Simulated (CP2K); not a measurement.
# NEXAFS of p-benzoquinone from linear-response TDDFT

Where do the core excitations of p-benzoquinone lie (O K edge), and which settings decide that?

Calculated with CP2K 2026.2; linear-response TDDFT with core-valence separation, all-electron GAPW.

**1. Starting point**

Bond lengths: O1–C2 1.223 Å, C2–C3 1.476 Å, C3–C4 1.336 Å, C4–C5 1.476 Å, C5–O6 1.223 Å, C5–C7 1.476 Å, C2–C8 1.476 Å, C7–C8 1.336 Å, C3–H9 1.083 Å, C4–H10 1.083 Å, C7–H11 1.083 Å, C8–H12 1.083 Å. Angles: O1–C2–C3 121.3°, O1–C2–C8 121.3°, C3–C2–C8 117.4°, C2–C3–C4 121.3°, C2–C3–H9 116.5°, C4–C3–H9 122.2°, C3–C4–C5 121.3°, C3–C4–H10 122.2°, C5–C4–H10 116.5°, C4–C5–O6 121.3°, C4–C5–C7 117.4°, O6–C5–C7 121.3°, C5–C7–C8 121.3°, C5–C7–H11 116.5°.

**2. Geometry**

The start structure is a rough guess, built from the bonding pattern.

File run.inp:

```
&GLOBAL
  PROJECT mol
  RUN_TYPE GEO_OPT
  PRINT_LEVEL LOW
  PREFERRED_DIAG_LIBRARY SCALAPACK
&END GLOBAL
&MOTION
  &GEO_OPT
    OPTIMIZER BFGS
    MAX_ITER 60
    MAX_FORCE 6.0E-4
    MAX_DR 6.0E-3
    RMS_DR 3.0E-3
  &END GEO_OPT
&END MOTION
&FORCE_EVAL
  &DFT
    BASIS_SET_FILE_NAME BASIS_MOLOPT_UZH
    POTENTIAL_FILE_NAME POTENTIAL_UZH
    CHARGE 0
    &MGRID
      CUTOFF 320
      REL_CUTOFF 40
    &END MGRID
    &SCF
      EPS_SCF 1.0E-6
      MAX_SCF 60
    &END SCF
    &XC
      &XC_FUNCTIONAL PBE
      &END XC_FUNCTIONAL
    &END XC
  &END DFT
  &SUBSYS
    &CELL
      ABC 13 13 13
      PERIODIC XYZ
    &END CELL
    &TOPOLOGY
      &CENTER_COORDINATES
      &END CENTER_COORDINATES
    &END TOPOLOGY
    &COORD
      O     2.607000    0.519300   -0.037800
      C     1.407500    0.280300   -0.020400
      C     0.409800    1.366900    0.041100
      C    -0.900800    1.105800    0.060100
      C    -1.407500   -0.280300    0.020400
      O    -2.607000   -0.519300    0.037800
      C    -0.409800   -1.366900   -0.041100
      C     0.900800   -1.105800   -0.060100
      H     0.798000    2.377800    0.069700
      H    -1.645700    1.891100    0.105100
      H    -0.798000   -2.377800   -0.069700
      H     1.645700   -1.891100   -0.105100
    &END COORD
    &KIND O
      BASIS_SET TZV2P-MOLOPT-PBE-GTH-q6
      POTENTIAL GTH-PBE-q6
    &END KIND
    &KIND C
      BASIS_SET TZV2P-MOLOPT-PBE-GTH-q4
      POTENTIAL GTH-PBE-q4
    &END KIND
    &KIND H
      BASIS_SET TZV2P-MOLOPT-PBE-GTH-q1
      POTENTIAL GTH-PBE-q1
    &END KIND
  &END SUBSYS
&END FORCE_EVAL
```

The run is started by

```bash
$ OMP_NUM_THREADS=4 cp2k.psmp -i run.inp -o run.out
```

Numbers of over 12 decimals in the logs are rounded to 6 here.

What it wrote:

```text
 [... set-up and first SCF ...]
    14 DIIS/Diag.  0.14E-05    1.0     0.00000066       -68.4977282876 -2.87E-11
  *** SCF run converged in    14 steps ***
  Electronic density on regular grids:        -39.9999999795        0.0000000205
  Core density on regular grids:               39.9999999975       -0.0000000025
  Total charge density on r-space grids:        0.0000000180
  Total charge density g-space grids:           0.0000000180
  Overlap energy of the core charge distribution:               3.99665e-06
[...]
Total charge density on r-space grids:        0.0000001037
  Total charge density g-space grids:           0.0000001037
  Overlap energy of the core charge distribution:               3.13404e-06
  Self energy of the core charge distribution:               -168.698848
  Core Hamiltonian energy:                                     50.445680
  Hartree energy:                                              68.504363
  Exchange-correlation energy:                                -18.750704
  Total energy:                                               -68.499506
 ENERGY| Total FORCE_EVAL ( QS ) energy [hartree]            -68.499506
```

The job ended after 1.9 min (4 threads of Arm Neoverse V1, shared host; peak memory 1.3 GiB; 4.8 min of CPU time).

The optimisation converged. Bond lengths (Å): O1–C2 1.237, C2–C3 1.481, C2–C8 1.481, C3–C4 1.348, C4–C5 1.481, C5–O6 1.237, C5–C7 1.481, C7–C8 1.348, C–H 1.091.

**3. O K edge, PBEh(45%), aug-cc-pVDZ**

One atom of each bonding pattern is excited: O1 (bonded to C), counted 2 times.

File run.inp:

```
&GLOBAL
  PROJECT mol
  RUN_TYPE ENERGY
  PRINT_LEVEL LOW
  PREFERRED_DIAG_LIBRARY SCALAPACK
&END GLOBAL
&FORCE_EVAL
  &DFT
    BASIS_SET_FILE_NAME EMSL_BASIS_SETS
    POTENTIAL_FILE_NAME POTENTIAL
    AUTO_BASIS RI_XAS MEDIUM
    CHARGE 0
    &MGRID
      CUTOFF 300
      REL_CUTOFF 50
      NGRIDS 5
    &END MGRID
    &QS
      METHOD GAPW
    &END QS
    &POISSON
      PERIODIC NONE
      PSOLVER WAVELET
    &END POISSON
    &SCF
      SCF_GUESS ATOMIC
      EPS_SCF 1.0E-07
      MAX_SCF 60
    &END SCF
    &XC
      &XC_FUNCTIONAL
        &HYB_GGA_XC_PBEH
          _BETA 0.45
        &END HYB_GGA_XC_PBEH
      &END XC_FUNCTIONAL
      &HF
        FRACTION 0.45
        &MEMORY
          MAX_MEMORY 6000
        &END MEMORY
      &END HF
    &END XC
    &XAS_TDP
      &DONOR_STATES
        DEFINE_EXCITED BY_INDEX
        ATOM_LIST 1
        STATE_TYPES 1s
        N_SEARCH 8
        LOCALIZE
      &END DONOR_STATES
      TAMM_DANCOFF T
      N_EXCITED 30
      GRID O 150 200
      &KERNEL
        RI_REGION 3
        &XC_FUNCTIONAL
          &HYB_GGA_XC_PBEH
            _BETA 0.45
          &END HYB_GGA_XC_PBEH
        &END XC_FUNCTIONAL
        &EXACT_EXCHANGE
          FRACTION 0.45
        &END EXACT_EXCHANGE
      &END KERNEL
    &END XAS_TDP
    &LOCALIZE
    &END LOCALIZE
  &END DFT
  &SUBSYS
    &CELL
      ABC 14 14 14
      PERIODIC NONE
    &END CELL
    &TOPOLOGY
      &CENTER_COORDINATES
      &END CENTER_COORDINATES
    &END TOPOLOGY
    &COORD
      O     2.622633    0.540618   -0.000964
      C     1.411303    0.287718   -0.007591
      C     0.406344    1.374532    0.042989
      C    -0.914267    1.106786    0.059883
      C    -1.411303   -0.287718    0.007591
      O    -2.622633   -0.540618    0.000964
      C    -0.406344   -1.374532   -0.042989
      C     0.914267   -1.106786   -0.059883
      H     0.805064    2.389153    0.071655
      H    -1.673432    1.888555    0.104755
      H    -0.805064   -2.389153   -0.071655
      H     1.673432   -1.888555   -0.104755
    &END COORD
    &KIND O
      BASIS_SET aug-cc-pVDZ
      POTENTIAL ALL
    &END KIND
    &KIND C
      BASIS_SET aug-cc-pVDZ
      POTENTIAL ALL
    &END KIND
    &KIND H
      BASIS_SET aug-cc-pVDZ
      POTENTIAL ALL
    &END KIND
  &END SUBSYS
&END FORCE_EVAL
```

What it wrote:

```text
[banner, memory and clock lines left out]
 [... set-up lines ...]
 [... banner ...]
 TOTAL NUMBERS AND MAXIMUM NUMBERS
  Total number of            - Atomic kinds:                                   3
                             - Atoms:                                         12
                             - Shell sets:                                    84
                             - Shells:                                        92
                             - Primitive Cartesian functions:                164
                             - Cartesian basis functions:                    236
                             - Spherical basis functions:                    220
  Maximum angular momentum of the orbital basis functions:                     2
 SCF PARAMETERS         Density guess:                                    ATOMIC
                        max_scf:                                              60
                        max_scf_history:                                       0
                        max_diis:                                              4
                        eps_scf:                                        1.00E-07
                        eps_scf_history:                                0.00E+00
                        eps_diis:                                       1.00E-01
                        eps_eigval:                                     1.00E-05
                        level_shift [a.u.]:                             0.000000
                        Mixing method:                           DIRECT_P_MIXING
                        No outer SCF
 Extrapolation method: initial_guess
 Number of electrons:                                                         56
 Number of occupied orbitals:                                                 28
 Number of molecular orbitals:                                                28
 Number of orbital functions:                                                220
 Number of independent orbital functions:                                    220
 SCF WAVEFUNCTION OPTIMIZATION
  Step     Update method      Time    Convergence         Total energy    Change
     1 P_Mix/Diag. 0.40E+00   13.8     2.84220225      -383.2790424020 -3.83E+02
     2 P_Mix/Diag. 0.40E+00    2.8     1.54811999      -382.1297386224  1.15E+00
     3 P_Mix/Diag. 0.40E+00    2.8     0.87115169      -381.6103050025  5.19E-01
     4 P_Mix/Diag. 0.40E+00    2.8     0.48917577      -381.3625231451  2.48E-01
     5 P_Mix/Diag. 0.40E+00    2.8     0.27476068      -381.2376414063  1.25E-01
     6 P_Mix/Diag. 0.40E+00    2.8     0.15337967      -381.1715804889  6.61E-02
     7 P_Mix/Diag. 0.40E+00    2.8     0.08484270      -381.1352651556  3.63E-02
     8 DIIS/Diag.  0.21E-02    2.8     0.06477967      -381.1147280881  2.05E-02
     9 DIIS/Diag.  0.52E-03    2.8     0.00058196      -381.0858648618  2.89E-02
    10 DIIS/Diag.  0.69E-03    2.8     0.00133468      -381.0858641172  7.45E-07
    11 DIIS/Diag.  0.39E-03    2.9     0.00082368      -381.0858654745 -1.36E-06
    12 DIIS/Diag.  0.74E-04    2.8     0.00003605      -381.0858657770 -3.02E-07
    13 DIIS/Diag.  0.23E-04    2.8     0.00003088      -381.0858657797 -2.68E-09
    14 DIIS/Diag.  0.45E-05    2.8     0.00000607      -381.0858657800 -3.14E-10
    15 DIIS/Diag.  0.15E-05    2.8     0.00000169      -381.0858657800 -3.48E-11
    16 DIIS/Diag.  0.29E-06    2.8     0.00000081      -381.0858657800 -2.44E-12
    17 DIIS/Diag.  0.33E-06    2.8     0.00000029      -381.0858657800 -5.68E-13
    18 DIIS/Diag.  0.21E-06    2.9     0.00000014      -381.0858657800  1.71E-13
    19 DIIS/Diag.  0.36E-07    2.9     0.00000001      -381.0858657800  2.27E-13
  *** SCF run converged in    19 steps ***
  Electronic density on regular grids:        -41.1600857955       14.8399142045
  Core density on regular grids:               56.0000000000       -0.0000000000
  Hard and soft densities (Lebedev):         -289.4028679303     -274.5629530638
  Total Rho_soft + Rho1_hard - Rho1_soft      -56.0000006620
  Total charge density (r-space):              -0.0000006620
  Total Rho_soft + Rho0_soft (g-space):        -0.0000007505
  Overlap energy of the core charge distribution:               1.29641e-05
  Self energy of the core charge distribution:               -326.138616
  Core Hamiltonian energy:                                    -55.413842
  Hartree energy:                                             116.180910
  Exchange-correlation energy:                                -11.509762
  Hartree-Fock Exchange energy:                               -21.992484
  GAPW| Exc from hard and soft atomic rho1:                   -17.198056
  GAPW| local Eh = 1 center integrals:                        -65.014029
  Total energy:                                              -381.085866
  !===========================================================================!
  !                              XAS TDP                                      !
  !    Starting TDDFPT driven X-rays absorption spectroscopy calculations     !
  !===========================================================================!
  # Create and initialize the XAS_TDP environment
 LOCALIZE| The spread relative to a set of orbitals is computed
 LOCALIZE| Orbitals to be localized: Those with index between          1 and        8
 LOCALIZE| Spread defined by the Berry phase operator
 LOCALIZE| Optimal unitary transformation generated by Jacobi algorithm
  XAS_TDP| Reference calculation: Restricted Closed-Shell Kohn-Sham
  XAS_TDP| Tamm-Dancoff Approximation (TDA): On
  XAS_TDP| Transition Dipole Representation: VELOCITY
  XAS_TDP| EPS_PGF_XAS: 1.0E-05 (= EPS_PGF_ORB)
  XAS_TDP| EPS_FILTER: 1.0E-10
  XAS_TDP| Radial Grid(s) Info: Kind,  na,  nr
                                   O, 150, 200
  XAS_TDP| RI Region's Radius:  3.00 Ang
  XAS_TDP| XC Kernel Functional(s) used for the kernel:
 [... set-up lines ...]
  XAS_TDP| Exact Exchange Kernel: Yes
  EXACT_EXCHANGE| Scale: 0.450
  EXACT_EXCHANGE| Potential : Coulomb
  EXACT_EXCHANGE| EPS_SCREENING: 1.0E-08
  XAS_TDP| Overlap matrix occupation:  1.00
  # Localizing core orbitals for better identification
    Spread Functional     sum_in -w_i ln(|z_in|^2)    sum_in w_i(1-|z_in|^2)
                          sum_in w_i(1-|z_in|^2)/n
    Initial Spread (Berry) :               117.3867775427       72.8015949168
                                             9.1001993646
    Localization by iterative Jacobi rotation
    Localization  for spin   1 converged in      4 iterations
    Spread Functional     sum_in -w_i ln(|z_in|^2)    sum_in w_i(1-|z_in|^2)
                          sum_in w_i(1-|z_in|^2)/n
    Total Spread (Berry) :                   0.6975628283        0.6969629074
                                             0.0871203634
  # Diagonalize localized MOs wrt the KS matrix in the subspace of each excited
    atom for better donor state identification.
  # Assign the relevant subset of the    8  lowest energy MOs to excited atoms
                    Associated    Associated        Distance to   MO spread (Ang^2)
  Spin  MO index    atom index     atom kind    MO center (Ang)   -w_i ln(|z_ij|^2)
     1         1             1             O          1.271E-04           1.498E-02
  # Integrating the xc kernel on the atomic grids ...
      Excited atom, natoms in RI_REGION:
                 1                    6
  # Computing the RI 3-center Coulomb integrals ...
  # Computing the RI 3-center Exchange integrals for batch    1(/   1) of 1 atoms of kind: O
  # Start of calculations for donor state of type 1s for atom   1 of kind O
    The following localized MO(s) have been associated with the donor state(s)
    based on the overlap with the components of a minimal STO basis:
                                             Spin   MO index     overlap(sum)
                                                1          1          0.99539
    The next best overlap for spin 1 is 0.00000 for MO with index    1
    Mulliken population analysis retricted to the associated MO(s) yields:
                                                  Spin  MO index     charge
                                                     1         1      0.995
    Calculations done:
    First singlet XAS excitation energy (eV):                525.341483
  !===========================================================================!
  !     End of TDDFPT driven X-rays absorption spectroscopy calculations      !
  !===========================================================================!
 ENERGY| Total FORCE_EVAL ( QS ) energy [hartree]           -381.085866
```

Wall time 70 s (4 threads); peak memory 2.9 GiB; 3.4 min of CPU time.

220 basis functions. The leading line of an atom is its first one with 35 % of the strongest within 2.5 eV of its lowest line over the strength cut. The first lines with a strength over 0.0015, states within 0.01 eV together:

```tsv
atom	energy (eV)	states	strength, one atom
O1 (bonded to C), 2 alike	525.34	1	0.0415
	531.40	1	0.0043
	533.37	1	0.0019
	533.51	1	0.0017
	533.58	1	0.0018
	534.16	1	0.0023
	534.80	1	0.0025
```

On this uncorrected scale the thresholds (GW2X ionisation energy less its shift, from the run below) lie at O1 533.7 eV; lines above them are discretised continuum.

Broadened with Gaussians of full width 0.5 eV, alike atoms added (oscillator strength per eV; rows of zeros left out):

```tsv
E (eV)	sum
524.75	0.003
525.00	0.043
525.25	0.142
525.50	0.117
525.75	0.025
526.00	0.001
531.00	0.003
531.25	0.012
531.50	0.014
531.75	0.005
532.00	0.002
532.25	0.001
532.50	0.003
532.75	0.005
533.00	0.004
533.25	0.011
533.50	0.019
533.75	0.011
534.00	0.008
534.25	0.009
534.50	0.008
534.75	0.015
535.00	0.022
535.25	0.030
535.50	0.023
535.75	0.019
536.00	0.021
536.25	0.025
536.50	0.021
536.75	0.008
537.00	0.019
537.25	0.038
537.50	0.023
537.75	0.004
```

**4. GW2X correction, O K edge**

Changed: GW2X switched on. The orbitals of the earlier run with this functional and basis are copied in, so most of the SCF is skipped.

run.inp, as its differences from that of step 3:

```diff
@@ -25,3 +25,3 @@
     &SCF
-      SCF_GUESS ATOMIC
+      SCF_GUESS RESTART
       EPS_SCF 1.0E-07
@@ -64,2 +64,4 @@
       &END KERNEL
+      &GW2X
+      &END GW2X
     &END XAS_TDP
```

What it wrote:

```text
 [... SCF ...]
 Total energy:                                              -381.085866
 [...]
  # Start of calculations for donor state of type 1s for atom   1 of kind O
    The following localized MO(s) have been associated with the donor state(s)
    based on the overlap with the components of a minimal STO basis:
                                             Spin   MO index     overlap(sum)
                                                1          1          0.99539
    The next best overlap for spin 1 is 0.00000 for MO with index    1
    Mulliken population analysis retricted to the associated MO(s) yields:
                                                  Spin  MO index     charge
                                                     1         1      0.995
    - GW2X correction for donor MO with spin  1 and MO index    1:
                             iteration                convergence (eV)
                                     1                       15.213566
                                     2                        6.582279
                                     3                        0.329859
                                     4                        0.000597
      Final GW2X shift for this donor MO (eV):   4.396253
    Calculations done:
    First singlet XAS excitation energy (eV):                529.737736
    Ionization potentials for XPS (GW2X):                    538.076331
  !===========================================================================!
  !     End of TDDFPT driven X-rays absorption spectroscopy calculations      !
  !===========================================================================!
 ENERGY| Total FORCE_EVAL ( QS ) energy [hartree]           -379.257750
```

Wall time 22 s (4 threads); peak memory 3 GiB.

The closing ENERGY line (-379.258 Ha) differs from the SCF total energy (-381.086 Ha); it is printed after the GW2X step and isn't used here.

Against PBEh(45%) in aug-cc-pVDZ, the leading line moves by +4.40 eV, to 529.74 eV.

```tsv
atom	GW2X shift (eV)	core ionisation energy (eV)	leading line (eV)	term value (eV)
O1	4.40	538.08	529.74	8.34
```

**5. Another functional, O K edge**

Changed: functional from PBEh(45%) to PBE0.

run.inp, as its differences from that of step 3:

```diff
@@ -32,3 +32,2 @@
         &HYB_GGA_XC_PBEH
-          _BETA 0.45
         &END HYB_GGA_XC_PBEH
@@ -36,3 +35,3 @@
       &HF
-        FRACTION 0.45
+        FRACTION 0.25
         &MEMORY
@@ -57,3 +56,2 @@
           &HYB_GGA_XC_PBEH
-            _BETA 0.45
           &END HYB_GGA_XC_PBEH
@@ -61,3 +59,3 @@
         &EXACT_EXCHANGE
-          FRACTION 0.45
+          FRACTION 0.25
         &END EXACT_EXCHANGE
```

What it wrote:

```text
 [... SCF ...]
 Total energy:                                              -381.072707
 [...]
  # Start of calculations for donor state of type 1s for atom   1 of kind O
    The following localized MO(s) have been associated with the donor state(s)
    based on the overlap with the components of a minimal STO basis:
                                             Spin   MO index     overlap(sum)
                                                1          1          0.99453
    The next best overlap for spin 1 is 0.00000 for MO with index    1
    Mulliken population analysis retricted to the associated MO(s) yields:
                                                  Spin  MO index     charge
                                                     1         1      0.995
    Calculations done:
    First singlet XAS excitation energy (eV):                517.422082
  !===========================================================================!
  !     End of TDDFPT driven X-rays absorption spectroscopy calculations      !
  !===========================================================================!
 ENERGY| Total FORCE_EVAL ( QS ) energy [hartree]           -381.072707
```

Elapsed: 69 s, on 4 threads; peak memory 2.9 GiB.

Against PBEh(45%) in aug-cc-pVDZ, the leading line moves by -7.92 eV, to 517.42 eV; the strength of O1's goes from 0.0415 to 0.0314. The next line of O1 over the strength cut lies 4.45 eV higher, against 6.06.

(Continued in part 2 of 2.)

[Banner, clock and machine lines of the logs are left out without a mark of their own.]

[Logs are printed without paths, hosts, clocks, repeated set-up lines and the standing remarks that a program may print on its own settings, such as how far it seeks lower states.]

[Hosts, paths, dates, database ids (printed as entryN), source tags and the programs' standing remarks are cut or masked in the printed files.]
